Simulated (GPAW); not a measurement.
## Mo chain with one Si atom in line: current against bias, fitted and tested on a withheld row

System: Mo chain with one Si atom in line, 14 Mo and 1 Si in the cell. Cell as run: a = 9.000, b = 9.000, c = 33.653 Å, angles 90.0, 90.0, 90.0°, 15 atoms. From the study “The basis that the transmission of a Mo chain with one Si atom in line needs”.

Method: GPAW LCAO, PAW setups; Landauer transmission from Green's functions with principal layers (ASE), zero bias; GPAW LCAO, PAW setups; Landauer transmission from Green's functions with principal layers (ASE), zero bias (GPAW 26.7.0). Settings shared by all rows: DZP basis, PBE, grid spacing 0.2 Å, smearing width 0.1 eV, energies (-2, 2, 0.05) eV, broadening 0.0001 eV, 1×1×3 SCF mesh, 10 k-points along the leads, period 11.25 Å, temperature 300 K. The geometry was built from estimated bond lengths and not relaxed, so the numbers describe this model structure. The run had no spin polarisation, so a magnetic state, which chains and small molecules with open shells often have, wasn't tested. The currents use the zero-bias T(E) throughout, which holds only while the bias is small against the distance to the nearest feature.

Current through one cell, from the zero-bias transmission. not self-consistent under bias; the bias window is split evenly.

Results; the value marked ? is withheld:

| bias (V) | current (μA) |
| --- | --- |
| 0.1 | 22.0 |
| 0.2 | 44.0 |
| 0.5 | ? |
| 1 | 218.2 |
| 1.5 | 323.9 |
| 2 | 425.7 |

Q: Fit the rows given and predict the current at bias = 0.5 V.

**Law.** With a transmission fixed at zero bias and a window split evenly, the current is odd in the bias: the first term is the conductance and the next ones follow the change of the transmission across the window. In symbols, I = c1 V + c3 V³ + c5 V⁵, with current in μA.

**Fit.** Least squares on 5 rows gives c1 = 220.055, c3 = -1.8715 and c5 = 0.017565.

| bias (V) | computed | fit | computed − fit |
| --- | --- | --- | --- |
| 0.1 | 22.0 | 22.00 | 0.00 |
| 0.2 | 44.0 | 44.00 | 0.00 |
| 1 | 218.2 | 218.20 | 0.00 |
| 1.5 | 323.9 | 323.90 | 0.00 |
| 2 | 425.7 | 425.70 | 0.00 |

In this fit the linear term is a conductance of 2.84 G₀ (G₀ = 77.48 μS).

**Prediction.** At bias = 0.5 V the law predicts 109.79 μA. The computed value is 109.8 μA, within one unit of its last digit of the prediction. The row lies between fitted rows, so this is an interpolation. The miss is of the size of the rounding of the printed values.

Cost of the run (GPAW, transmission, PBE, LCAO, SiMo14, 15 atoms, k-mesh 1×1×3, basis dzp, transverse mesh 1×1): 3 min of wall time on 1 thread of Arm Neoverse V2, shared host.

[Hosts, paths, dates, database ids (printed as entryN), source tags and the programs' standing remarks are cut or masked in the printed files.]
